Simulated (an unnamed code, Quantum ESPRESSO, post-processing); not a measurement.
Records of electronic-structure calculations.

### Ballistic transmission: 1 layers of MgO(001) between Pt(100) leads

The cell holds 19 atoms: 17 Pt, 1 O and 1 Mg. Cell: a = 2.807 Å, b = 2.807 Å, c = 36.160 Å, α = 90.0°, β = 90.0°, γ = 90.0°. It derives from MgO. Regions: left lead, 8 atoms (8 Pt); channel, 3 atoms (1 O, 1 Mg and 1 Pt); right lead, 8 atoms (8 Pt). The structure is stacked along c, and the current runs across the ab planes.

```yaml
method: plane-wave DFT, LDA, GBRV ultrasoft pseudopotentials (and 3 further levels or steps)
program: Quantum ESPRESSO 7.5, the unnamed code and post-processing
settings_of_one_run: cutoff 40 Ry, smearing, Marzari-Vanderbilt smearing, smearing width 0.01 Ry, SCF threshold 1.00e-7 Ry, gbrv-lda-1.5 potentials, 8×8×1 k-mesh, mpi ranks 4, pools 4, omp threads 1, 1 layers
notes: The program’s warnings: large negative density. The mean rests on 15 distinct points, the heaviest weighing 0.12, and the mesh was not tested, so even the second digit is unsure. The geometry is as built, not relaxed, and the leads are short. A semilocal barrier gap is too small, so real barriers mostly pass less. Spin-orbit coupling is left out; depending on the atoms that carry the levels of interest, it can split and shift them by tenths of an eV to an eV or more.
conductance_from_t_at_the_fermi_level_a_cell: 0.975 G₀
conductance_per_area: 959 S/μm²
lead_channels_per_spin: 2.38
the_same_conductance_by_dft: 0.958 G₀
```

The junction conducts 0.975 G₀ a cell at the Fermi level (LDA, GBRV ultrasoft). At the Fermi level the junction passes 41 % of what the leads offer.

Measured cost of this study's runs, whether or not they are used above (LDA, MgPt17O, 19 atoms), on shared hosts:

| program | run | k-mesh | cutoff | hardware | wall time |
| --- | --- | --- | --- | --- | --- |
| unnamed code | SCF and transmission | 8×8×1 | 420 eV | 4 threads of Arm Neoverse V1 | 25 s |

Each time is that of one step. Some steps read the files of earlier runs, which need not all be listed here.

[Logs are printed without paths, hosts, clocks, repeated set-up lines and the standing remarks that a program may print on its own settings, such as how far it seeks lower states.]

[Hosts, paths, dates, database ids (printed as entryN), source tags and the programs' standing remarks are cut or masked in the printed files.]

[Maps of the electrostatic potential energy from the unnamed code leave out the sawtooth potential of an applied field or a dipole correction, so their vacuum need not be flat; planar profiles and work functions include it.]
